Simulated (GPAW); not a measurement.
# S K ELNES/XANES of CaCu2S2 (P-3m1) from DFT

Aim: the near-edge shape at the S K edge of CaCu2S2 (P-3m1), and what the core hole does to it.

Method: X-ray absorption from dipole matrix elements to empty bands, plane-wave PAW LDA, in GPAW 26.7.0.

### Step 1. The structure

It takes space group P-3m1 (No. 164, trigonal). Conventional cell: a = 3.940 Å, b = 3.940 Å, c = 6.523 Å, α = 90.00°, β = 90.00°, γ = 120.00°. Cu has 4 S at 2.41 Å nearest. Nearest to Ca lie 6 S at 2.81 Å. Nearest to S lie 4 Cu at 2.41 Å and 3 Ca at 2.81 Å. Farther neighbours and most contacts between anions are not listed.

Coordinates:

```cif
data_structure
_symmetry_space_group_name_H-M 'P 1'
_symmetry_Int_Tables_number 1
_cell_length_a 3.9400
_cell_length_b 3.9400
_cell_length_c 6.5230
_cell_angle_alpha 90.000
_cell_angle_beta 90.000
_cell_angle_gamma 120.000
_cell_volume 87.69
loop_
_atom_site_label
_atom_site_type_symbol
_atom_site_fract_x
_atom_site_fract_y
_atom_site_fract_z
_atom_site_occupancy
Cu1 Cu 0.66667 0.33333 0.62351 1
Cu2 Cu 0.33333 0.66667 0.37649 1
Ca3 Ca 0.00000 0.00000 0.00000 1
S4 S 0.66667 0.33333 0.25370 1
S5 S 0.33333 0.66667 0.74630 1
```

### Step 2. Ground state of the crystal

A plain self-consistent run shows whether there is a gap, which decides the set-up of the core-hole run.

scf.py

```python
import numpy as np
from ase import Atoms
from ase.parallel import parprint, paropen
from gpaw import GPAW, PW, FermiDirac, Mixer, MixerDif, setup_paths
from gpaw.test import gen
setup_paths.insert(0, '.')
gen('S', name='nch1s', xcname='LDA', corehole=(1, 0, 0), write_xml=True)
from gpaw.mpi import world
world.barrier()

atoms = Atoms('Cu2CaS2',
    cell=[[3.93999996, 0, 0],
     [-1.96999998, 3.41214006, 0],
     [0, 0, 6.523]],
    scaled_positions=[[0.66666667, 0.33333333, 0.62351],
     [0.33333333, 0.66666667, 0.37649],
     [0, 0, 0],
     [0.66666667, 0.33333333, 0.2537],
     [0.33333333, 0.66666667, 0.7463]],
    pbc=True)
atoms.calc = calc = GPAW(legacy_gpaw=True, mode=PW(430, force_complex_dtype=True), xc='LDA', setups={3: 'nch1s'},
    kpts={'size': (7, 7, 4), 'gamma': True}, occupations=FermiDirac(0.05),
    charge=0, mixer=Mixer(0.1, 5, 50), maxiter=150,
    convergence={'density': 0.0001, 'eigenstates': 1e-6}, txt='scf.txt')
energy = atoms.get_potential_energy() + calc.get_reference_energy()
ef = calc.get_fermi_level()
out = dict(energy=energy, fermi=ef, forces=atoms.get_forces().tolist())
parprint(f'all-electron energy {energy:.4f} eV, Fermi level {ef:.4f} eV')
ev = np.array([[calc.get_eigenvalues(k, s) for k in range(len(calc.get_ibz_k_points()))] for s in range(calc.get_number_of_spins())])
out['homo'], out['lumo'], out['counts'] = ev[ev < ef].max(), ev[ev > ef].min(), sorted(set((ev < ef).sum((0, 2)).tolist()))
out['filled'] = (ev[:, 0] < ef).sum(1).tolist()
import json
with paropen('out.json', 'w') as f:
    json.dump(out, f)
```

Command:

```console
> OMP_NUM_THREADS=1 mpirun -n 4 gpaw python scf.py
```

Numbers of over 12 decimals in the logs are rounded to 6 here.

Output:

```text
Input parameters:
  convergence: {density: 0.0001,
                eigenstates: 1e-06}
  kpts: {gamma: True,
         size: (7, 7, 4)}
  maxiter: 150
  mixer: {backend: pulay,
          beta: 0.1,
          method: separate,
          nmaxold: 5,
          weight: 50}
  mode: {ecut: 430.0,
         force_complex_dtype: True,
         name: pw}
  occupations: {fixmagmom: False,
                name: fermi-dirac,
                width: 0.05}
  setups: {3: nch1s}

Initialize ...

[... PAW data sets ...]

Reference energy: -130017.774836  # eV

Spin-paired calculation

[... convergence settings ...]
Symmetries present (total): 2
  [... symmetry matrices ...]

196 k-points: 7 x 7 x 4 Monkhorst-Pack grid + [0.000000,0.000000,1/8]
60 k-points in the irreducible part of the Brillouin zone
       k-points in crystal coordinates                weights
   0:     0.00000000    0.00000000    0.00000000          1/196
   1:     0.00000000    0.00000000    0.25000000          2/196
   2:     0.00000000    0.00000000    0.50000000          1/196
   3:     0.00000000    0.14285714   -0.25000000          2/196
   4:     0.00000000    0.14285714    0.00000000          2/196
   5:     0.00000000    0.14285714    0.25000000          2/196
   6:     0.00000000    0.14285714    0.50000000          2/196
   7:     0.00000000    0.28571429   -0.25000000          2/196
   8:     0.00000000    0.28571429    0.00000000          2/196
   9:     0.00000000    0.28571429    0.25000000          2/196
          ...
  59:     0.42857143    0.42857143    0.50000000          4/196

Wave functions: Plane wave expansion
  Cutoff energy: 430.000 eV
  Number of coefficients (min, max): 1761, 1810
  Pulay-stress correction: 0.000000 eV/Ang^3 (de/decut=0.000000)
  Using FFTW library
  Wavefunction extrapolation:
    Improved wavefunction reuse through dual PAW basis

Occupation numbers: Fermi-Dirac:
  width: 0.0500  # eV

Eigensolver
   Davidson(niter=2)

Densities:
  Coarse grid: 20*20*32 grid
  Fine grid: 40*40*64 grid
  Total Charge: 0.000000

Density mixing:
  Method: separate
  Backend: pulay
  Linear mixing parameter: 0.1
  old densities: 5
  Width of damping distribution: 1.1
  Damping of long wavelength oscillations: 50

[... Hamiltonian set-up ...]
Number of atoms: 5
Number of atomic orbitals: 31
Number of bands in calculation: 31
Number of valence electrons: 44
Bands to converge: occupied

... initialized

Initializing position-dependent things.

Density initialized from atomic densities
Creating initial wave functions:
  31 bands from LCAO basis set

         S
             Cu

         Cu
             S

       Ca

Atomic positions and initial magnetic moments

Positions:
   0 Cu     1.970000    1.137380    4.067156    ( 0.0000,  0.0000,  0.0000)
   1 Cu    -0.000000    2.274760    2.455844    ( 0.0000,  0.0000,  0.0000)
   2 Ca     0.000000    0.000000    0.000000    ( 0.0000,  0.0000,  0.0000)
   3 S      1.970000    1.137380    1.654885    ( 0.0000,  0.0000,  0.0000)
   4 S     -0.000000    2.274760    4.868115    ( 0.0000,  0.0000,  0.0000)

Unit cell:
           periodic     x           y           z      points  spacing
  1. axis:    yes    3.940000    0.000000    0.000000    20     0.1706
  2. axis:    yes   -1.970000    3.412140    0.000000    20     0.1706
  3. axis:    yes    0.000000    0.000000    6.523000    32     0.2038

  Lengths:   3.940000   3.940000   6.523000
  Angles:   90.000000  90.000000 120.000000

Effective grid spacing dv^(1/3) = 0.1899

iter:   1   -27.042539
iter:   2   -26.314533   -0.61  -1.34
iter:   3   -25.872307   -0.99  -1.44
iter:   4   -25.836714   -2.16  -1.56
iter:   5   -26.095278   -1.56  -1.59
iter:   6   -25.780604   -1.66  -1.79
iter:   7   -25.812602   -3.13  -2.14
iter:   8   -25.770869   -2.34  -2.31
iter:   9   -25.772019   -3.26  -3.22
iter:  10   -25.771316c  -4.30  -3.20
iter:  11   -25.771459c  -4.42  -3.36
iter:  12   -25.771331c  -5.29  -3.44
iter:  13   -25.771302c  -5.28  -3.69
iter:  14   -25.771307c  -5.49  -4.09c
iter:  15   -25.771300c  -6.14c -4.10c

Converged after 15 iterations.

Dipole moment: (0.000000, -0.000000, -0.000000) |e|*Ang

Energy contributions relative to reference atoms: (reference = -130017.774836)

Kinetic:         -3.502888
Potential:       +2.288134
External:        +0.000000
XC:             -24.144895
Entropy (-ST):   -0.000001
Local:           -0.411650
SIC:             +0.000000
--------------------------
Free energy:    -25.771301
Extrapolated:   -25.771300

Showing only first 2 kpts
 Kpt  Band  Eigenvalues  Occupancy
  0    20      6.21443    1.99992
  0    21      6.21443    1.99992
  0    22      7.18174    0.00021
  0    23      8.36475    0.00000

  1    20      6.07329    2.00000
  1    21      6.07329    2.00000
  1    22      7.89485    0.00000
  1    23      8.32689    0.00000

Fermi level: 6.72279

Gap: 0.967 eV
Transition (v -> c):
  (s=0, k=0, n=21, [0.00, 0.00, 0.00]) -> (s=0, k=0, n=22, [0.00, 0.00, 0.00])
No difference between direct/indirect transitions

Forces in eV/Ang:
  0 Cu    0.00000   -0.00000   -0.04014
  1 Cu    0.00000    0.00000    0.04014
  2 Ca    0.00000    0.00000   -0.00000
  3 S     0.00000    0.00000    0.53199
  4 S     0.00000   -0.00000   -0.53199
Scalar-relativistic atomic LDA calculation for S (Sulfur, Z=16)
Core hole in 1s state (1s occupation: 2.0)
450 radial gridpoints.
|------------------------------------------------|
|------------------------------------------------|
[... the atom generator's iteration count ...]

Energy contributions:
-------------------------
Kinetic:     +398.923399
XC:           -24.210329
Potential:   -772.509196
-------------------------
Total:       -397.796126

state      eigenvalue         ekin         rmax
-----------------------------------------------
1s^2.0 :   -88.078630   121.519046        0.063
2s^2.0 :    -7.745453    18.438857        0.389
2p^6.0 :    -5.751715    17.606302        0.325
3s^2.0 :    -0.634959     2.788351        1.406
3p^4.0 :    -0.261139     1.948270        1.598
-----------------------------------------------
(units: Bohr and Hartree)

Generating PAW setup
Kinetic energy of the core from tauc = 386.637961197899
Cutoffs:
rc(s)=1.840
rc(p)=1.850
rc(d)=1.700
rc(vbar)=1.720
rc(comp)=1.430
rc(nct)=1.850

Kinetic energy of the core states: 385.553617
Charge: 0.0
Core electrons: 10.0
Valence electrons: 6.0
Pseudo-core charge: 0.059824
Shape function alpha=4.890
Pseudo-electron charge 6.430847
state    eigenvalue         norm
--------------------------------
3s(2) :    -0.634959     1.191395
*s    :     0.365041
3p(4) :    -0.261139     0.997058
*p    :     0.738861
*d    :     0.000000
--------------------------------

Diagonalizing with gridspacing h=0.050

state   all-electron     PAW
-------------------------------
3s:      -0.634959    -0.635587
3p:      -0.261139    -0.261554
*d:                    0.043150
*f:                    0.074695
-------------------------------
all-electron energy -130043.5461 eV, Fermi level 6.7228 eV
```

Elapsed: 12 s, on 4 MPI ranks of Intel Xeon Platinum 8375C at 2.90GHz (Ice Lake), shared host; peak memory 0.22 GiB; 48 s of CPU time.

The mesh shows a gap of 0.97 eV, so the hole is first treated in a charged cell, without the excited electron.

### Step 3. Spectrum without a core hole, S atom 4

Without a hole the spectrum is the empty density of states of the right symmetry on the absorber, weighted by matrix elements. It needs only the small cell and serves as the baseline. The data set with a hole of occupation 0 only carries the core orbital.

The absorber has 4 Cu at 2.41 Å and 3 Ca at 2.81 Å (7-fold, site symmetry 3m).

xas.py

```python
import numpy as np
from ase import Atoms
from ase.parallel import parprint, paropen
from gpaw import GPAW, PW, FermiDirac, Mixer, MixerDif, setup_paths
from gpaw.test import gen
setup_paths.insert(0, '.')
gen('S', name='nch1s', xcname='LDA', corehole=(1, 0, 0), write_xml=True)
from gpaw.mpi import world
world.barrier()

atoms = Atoms('Cu2CaS2',
    cell=[[3.93999996, 0, 0],
     [-1.96999998, 3.41214006, 0],
     [0, 0, 6.523]],
    scaled_positions=[[0.66666667, 0.33333333, 0.62351],
     [0.33333333, 0.66666667, 0.37649],
     [0, 0, 0],
     [0.66666667, 0.33333333, 0.2537],
     [0.33333333, 0.66666667, 0.7463]],
    pbc=True)
atoms.calc = calc = GPAW(legacy_gpaw=True, mode=PW(430, force_complex_dtype=True), xc='LDA', setups={3: 'nch1s'},
    kpts={'size': (7, 7, 4), 'gamma': True}, occupations=FermiDirac(0.02),
    charge=0, mixer=Mixer(0.1, 5, 50), maxiter=150,
    convergence={'density': 0.0001, 'eigenstates': 1e-6}, txt='scf.txt')
energy = atoms.get_potential_energy() + calc.get_reference_energy()
ef = calc.get_fermi_level()
out = dict(energy=energy, fermi=ef, forces=atoms.get_forces().tolist())
parprint(f'all-electron energy {energy:.4f} eV, Fermi level {ef:.4f} eV')
ev = np.array([[calc.get_eigenvalues(k, s) for k in range(len(calc.get_ibz_k_points()))] for s in range(calc.get_number_of_spins())])
out['homo'], out['lumo'], out['counts'] = ev[ev < ef].max(), ev[ev > ef].min(), sorted(set((ev < ef).sum((0, 2)).tolist()))
out['filled'] = (ev[:, 0] < ef).sum(1).tolist()

from ase.units import Ha
from gpaw.xas import dipole_matrix_elements
nb = int(calc.get_number_of_electrons() / 2) + 55
top, nb = nb, nb + 8 + nb // 12
nscf = calc.fixed_density(kpts={'size': (7, 7, 4), 'gamma': True}, nbands=nb,
    convergence={'bands': top, 'eigenstates': 5e-3}, maxiter=60, txt='nscf.txt')
cell = atoms.cell.array
ops = [cell.T @ U.T @ np.linalg.inv(cell.T) for U in nscf.wfs.kd.symmetry.op_scc]
filled = [22]  # bands filled in the ground state, by spin
E = np.arange(-25, 34, 0.1)
fwhm = np.interp(E, [4, 25], [0.9, 3.5])
Y, X, zero, highest = 0, 0, 1e9, 1e9
for spin in range(nscf.get_number_of_spins()):
    wfs = nscf.wfs
    mine = wfs.bd.get_slice()  # this rank's bands
    A = dipole_matrix_elements(wfs.setups[3])
    eps = np.zeros((wfs.kd.nibzkpts, nb))
    d = np.zeros((3, A.shape[1], wfs.kd.nibzkpts, nb), complex)
    for kpt in wfs.kpt_u:
        if kpt.s == spin and 3 in kpt.P_ani:
            eps[kpt.k, mine] = kpt.eps_n * Ha
            d[:, :, kpt.k, mine] = (kpt.weight * wfs.nspins / 2) ** 0.5 * np.inner(A, kpt.P_ani[3])
    world.sum(eps)
    world.sum(d)
    T = np.einsum('amkn,bmkn->abkn', d, d.conj()).real
    T = sum(np.einsum('ai,ijkn,bj->abkn', R, T, R) for R in ops) / len(ops)
    empty = np.ones_like(eps, bool) & (np.arange(nb) >= filled[spin])
    zero, highest = min(zero, eps[empty].min()), min(highest, eps[:, top - 1].min())
    lines = [(eps, T, empty)] if spin == 0 else lines + [(eps, T, empty)]
for eps, T, empty in lines:
    f = np.einsum('aakn->akn', T).reshape(3, -1)
    x = eps.ravel() - zero
    w = np.interp(x, E, fwhm) / 2.35482
    g = np.exp(-0.5 * ((E[:, None] - x) / w) ** 2) / (w * (2 * np.pi) ** 0.5)
    Y = Y + (f * empty.ravel()) @ g.T
    X = X + (f * ~empty.ravel()) @ g.T
out.update(E=E.round(2).tolist(), xas=Y.tolist(), xes=X.tolist(), zero=zero, valid=highest - zero, nk=len(eps), nb=nb)
for i in range(0, len(E), 10):
    parprint(f'{E[i]:7.2f}', *(f'{v:10.3e}' for v in Y[:, i]))
import json
with paropen('out.json', 'w') as f:
    json.dump(out, f)
```

Command:

```console
> OMP_NUM_THREADS=1 mpirun -n 4 gpaw python xas.py
```

Output:

```text
Input parameters:
  convergence: {density: 0.0001,
                eigenstates: 1e-06}
  kpts: {gamma: True,
         size: (7, 7, 4)}
  maxiter: 150
  mixer: {backend: pulay,
          beta: 0.1,
          method: separate,
          nmaxold: 5,
          weight: 50}
  mode: {ecut: 430.0,
         force_complex_dtype: True,
         name: pw}
  occupations: {fixmagmom: False,
                name: fermi-dirac,
[...]
*p    :     0.738861
*d    :     0.000000
--------------------------------

Diagonalizing with gridspacing h=0.050

state   all-electron     PAW
-------------------------------
3s:      -0.634959    -0.635587
3p:      -0.261139    -0.261554
*d:                    0.043150
*f:                    0.074695
-------------------------------
all-electron energy -130043.5461 eV, Fermi level 6.8198 eV
[...]
32.00  2.707e-06  2.707e-06  2.799e-06
  33.00  2.437e-06  2.437e-06  2.530e-06
[key lines of the parts left out:]
Converged after 15 iterations.
Dipole moment: (0.000000, -0.000000, -0.000000) |e|*Ang
Free energy:    -25.771301
Fermi level: 6.81983
```

Run time: 25 s. Hardware: 4 MPI ranks; peak memory 0.33 GiB.

The S K spectrum, S atom 4, no core hole (energy from the lowest empty level; intensity scaled to a mean of 1 over the first 20 eV; polarised curves are means over the symmetry-equivalent atoms):

| E (eV) | isotropic | ε ⊥ c | ε ∥ c |
| --- | --- | --- | --- |
| -2.0 | 0.00 | 0.00 | 0.00 |
| -1.4 | 0.00 | 0.00 | 0.00 |
| -0.8 | 0.00 | 0.00 | 0.00 |
| -0.2 | 0.00 | 0.00 | 0.00 |
| 0.4 | 0.06 | 0.05 | 0.09 |
| 1.0 | 0.39 | 0.35 | 0.47 |
| 1.6 | 0.90 | 0.92 | 0.86 |
| 2.2 | 1.13 | 1.16 | 1.07 |
| 2.8 | 1.21 | 1.11 | 1.39 |
| 3.4 | 1.40 | 1.45 | 1.30 |
| 4.0 | 1.29 | 1.46 | 0.96 |
| 4.6 | 1.21 | 1.22 | 1.21 |
| 5.2 | 1.70 | 1.51 | 2.06 |
| 5.8 | 2.08 | 1.86 | 2.52 |
| 6.4 | 2.01 | 1.94 | 2.16 |
| 7.0 | 1.74 | 1.87 | 1.47 |
| 7.6 | 1.38 | 1.55 | 1.04 |
| 8.2 | 1.01 | 1.13 | 0.79 |
| 8.8 | 0.93 | 1.05 | 0.70 |
| 9.4 | 0.89 | 0.95 | 0.75 |
| 10.0 | 0.78 | 0.75 | 0.84 |
| 10.6 | 0.70 | 0.60 | 0.91 |
| 11.2 | 0.70 | 0.59 | 0.93 |
| 11.8 | 0.77 | 0.70 | 0.92 |
| 12.4 | 0.86 | 0.83 | 0.93 |
| 13.0 | 0.92 | 0.90 | 0.96 |
| 13.6 | 0.93 | 0.91 | 0.95 |
| 14.2 | 0.91 | 0.93 | 0.87 |
| 14.8 | 0.91 | 0.96 | 0.81 |
| 15.4 | 0.94 | 0.99 | 0.83 |
| 16.0 | 0.95 | 0.97 | 0.90 |
| 16.6 | 0.90 | 0.89 | 0.94 |
| 17.2 | 0.82 | 0.78 | 0.89 |
| 17.8 | 0.73 | 0.71 | 0.78 |
| 18.4 | 0.67 | 0.68 | 0.67 |
| 19.0 | 0.65 | 0.68 | 0.59 |
| 19.6 | 0.64 | 0.69 | 0.55 |
| 20.2 | 0.63 | 0.68 | 0.54 |
| 20.8 | 0.62 | 0.66 | 0.55 |
| 21.4 | 0.62 | 0.63 | 0.58 |
| 22.0 | 0.63 | 0.62 | 0.64 |
| 22.6 | 0.66 | 0.64 | 0.71 |
| 23.2 | 0.73 | 0.69 | 0.80 |
| 23.8 | 0.81 | 0.76 | 0.90 |
| 24.4 | 0.90 | 0.85 | 0.99 |
| 25.0 | 1.00 | 0.96 | 1.07 |
| 25.6 | 1.08 | 1.06 | 1.11 |
| 26.2 | 1.13 | 1.13 | 1.13 |
| 26.8 | 1.15 | 1.16 | 1.11 |
| 27.4 | 1.13 | 1.15 | 1.08 |
| 28.0 | 1.08 | 1.10 | 1.04 |
| 28.6 | 1.03 | 1.04 | 1.00 |
| 29.2 | 0.98 | 0.99 | 0.97 |

Main maxima below 24 eV (height): 3.5 eV (1.40), 6.0 eV (2.11) and 15.9 eV (0.95). A K edge sees empty p states on the absorber.

The same matrix elements for filled bands give the S K emission of S atom 4 (ground-state approximation; energy from the lowest empty level, largest value 1):

| E (eV) | emission |
| --- | --- |
| -24.00 | 0.00 |
| -23.25 | 0.00 |
| -22.50 | 0.00 |
| -21.75 | 0.00 |
| -21.00 | 0.00 |
| -20.25 | 0.00 |
| -19.50 | 0.00 |
| -18.75 | 0.00 |
| -18.00 | 0.00 |
| -17.25 | 0.00 |
| -16.50 | 0.00 |
| -15.75 | 0.00 |
| -15.00 | 0.00 |
| -14.25 | 0.00 |
| -13.50 | 0.00 |
| -12.75 | 0.00 |
| -12.00 | 0.00 |
| -11.25 | 0.00 |
| -10.50 | 0.00 |
| -9.75 | 0.00 |
| -9.00 | 0.00 |
| -8.25 | 0.00 |
| -7.50 | 0.02 |
| -6.75 | 0.30 |
| -6.00 | 0.34 |
| -5.25 | 0.87 |
| -4.50 | 0.50 |
| -3.75 | 0.03 |
| -3.00 | 0.07 |
| -2.25 | 0.23 |
| -1.50 | 0.31 |
| -0.75 | 0.06 |
| 0.00 | 0.00 |
| 0.75 | 0.00 |
| 1.50 | 0.00 |
| 2.25 | 0.00 |
| 3.00 | 0.00 |

Emission maxima: -5.0 eV (1.00) and -1.6 eV (0.33).

### Step 4. Supercell without a hole, the energy reference

The photon energy needs a difference of total energies, so the cell and mesh of the coming hole run are first run without a hole.

Edit scf.py of step 2 so:

```diff
@@ -10,14 +10,24 @@
 
-atoms = Atoms('Cu2CaS2',
-    cell=[[3.93999996, 0, 0],
-     [-1.96999998, 3.41214006, 0],
-     [0, 0, 6.523]],
-    scaled_positions=[[0.66666667, 0.33333333, 0.62351],
-     [0.33333333, 0.66666667, 0.37649],
+atoms = Atoms('Cu6Ca3S6',
+    cell=[[-5.90999994, 3.41214006, 0],
+     [-5.90999994, -3.41214006, 0],
+     [3.93999996, 0, 6.523]],
+    scaled_positions=[[0.20783667, 0.87450333, 0.62351],
+     [0.54117, 0.20783667, 0.62351],
+     [0.87450333, 0.54117, 0.62351],
+     [0.45883, 0.79216333, 0.37649],
+     [0.79216333, 0.12549667, 0.37649],
+     [0.12549667, 0.45883, 0.37649],
      [0, 0, 0],
-     [0.66666667, 0.33333333, 0.2537],
-     [0.33333333, 0.66666667, 0.7463]],
+     [0.33333333, 0.33333333, 0],
+     [0.66666667, 0.66666667, 0],
+     [0.08456667, 0.75123333, 0.2537],
+     [0.4179, 0.08456667, 0.2537],
+     [0.75123333, 0.4179, 0.2537],
+     [0.5821, 0.91543333, 0.7463],
+     [0.91543333, 0.24876667, 0.7463],
+     [0.24876667, 0.5821, 0.7463]],
     pbc=True)
-atoms.calc = calc = GPAW(legacy_gpaw=True, mode=PW(430, force_complex_dtype=True), xc='LDA', setups={3: 'nch1s'},
-    kpts={'size': (7, 7, 4), 'gamma': True}, occupations=FermiDirac(0.05),
+atoms.calc = calc = GPAW(legacy_gpaw=True, mode=PW(430, force_complex_dtype=True), xc='LDA', setups={9: 'nch1s'},
+    kpts={'size': (3, 3, 3), 'gamma': True}, occupations=FermiDirac(0.02),
     charge=0, mixer=Mixer(0.1, 5, 50), maxiter=150,
```

Command:

```console
> OMP_NUM_THREADS=1 mpirun -n 4 gpaw python scf.py
```

Output:

```text
Input parameters:
  convergence: {density: 0.0001,
                eigenstates: 1e-06}
  kpts: {gamma: True,
         size: (3, 3, 3)}
  maxiter: 150
  mixer: {backend: pulay,
          beta: 0.1,
          method: separate,
          nmaxold: 5,
          weight: 50}
  mode: {ecut: 430.0,
         force_complex_dtype: True,
         name: pw}
  occupations: {fixmagmom: False,
                name: fermi-dirac,
[...]
3s(2) :    -0.634959     1.191395
*s    :     0.365041
3p(4) :    -0.261139     0.997058
*p    :     0.738861
*d    :     0.000000
--------------------------------

Diagonalizing with gridspacing h=0.050

state   all-electron     PAW
-------------------------------
3s:      -0.634959    -0.635587
3p:      -0.261139    -0.261554
*d:                    0.043150
*f:                    0.074695
-------------------------------
all-electron energy -390130.6343 eV, Fermi level 6.7601 eV
[key lines of the parts left out:]
Converged after 17 iterations.
Dipole moment: (-0.000000, -0.000000, -0.000000) |e|*Ang
Free energy:    -77.309802
Fermi level: 6.76009
```

It took 54 s on 4 MPI ranks; peak memory 0.34 GiB.

Reference energy: -390130.634 eV with the cores included.

[end of part 1 of 3]

[Banner, clock and machine lines of the logs are left out without a mark of their own.]

[Logs are printed without paths, hosts, clocks, repeated set-up lines and the standing remarks that a program may print on its own settings, such as how far it seeks lower states.]

[Hosts, paths, dates, database ids (printed as entryN), source tags and the programs' standing remarks are cut or masked in the printed files.]

[Lists of maxima count a maximum above −3 eV only where it reaches 4 % of the highest in the window and stands out from its surroundings by 2 % of it (1.5 % where it reaches 55 %); shoulders and weaker maxima are passed over, and of the rest the first, up to two pre-edge ones and the few strongest are named.]
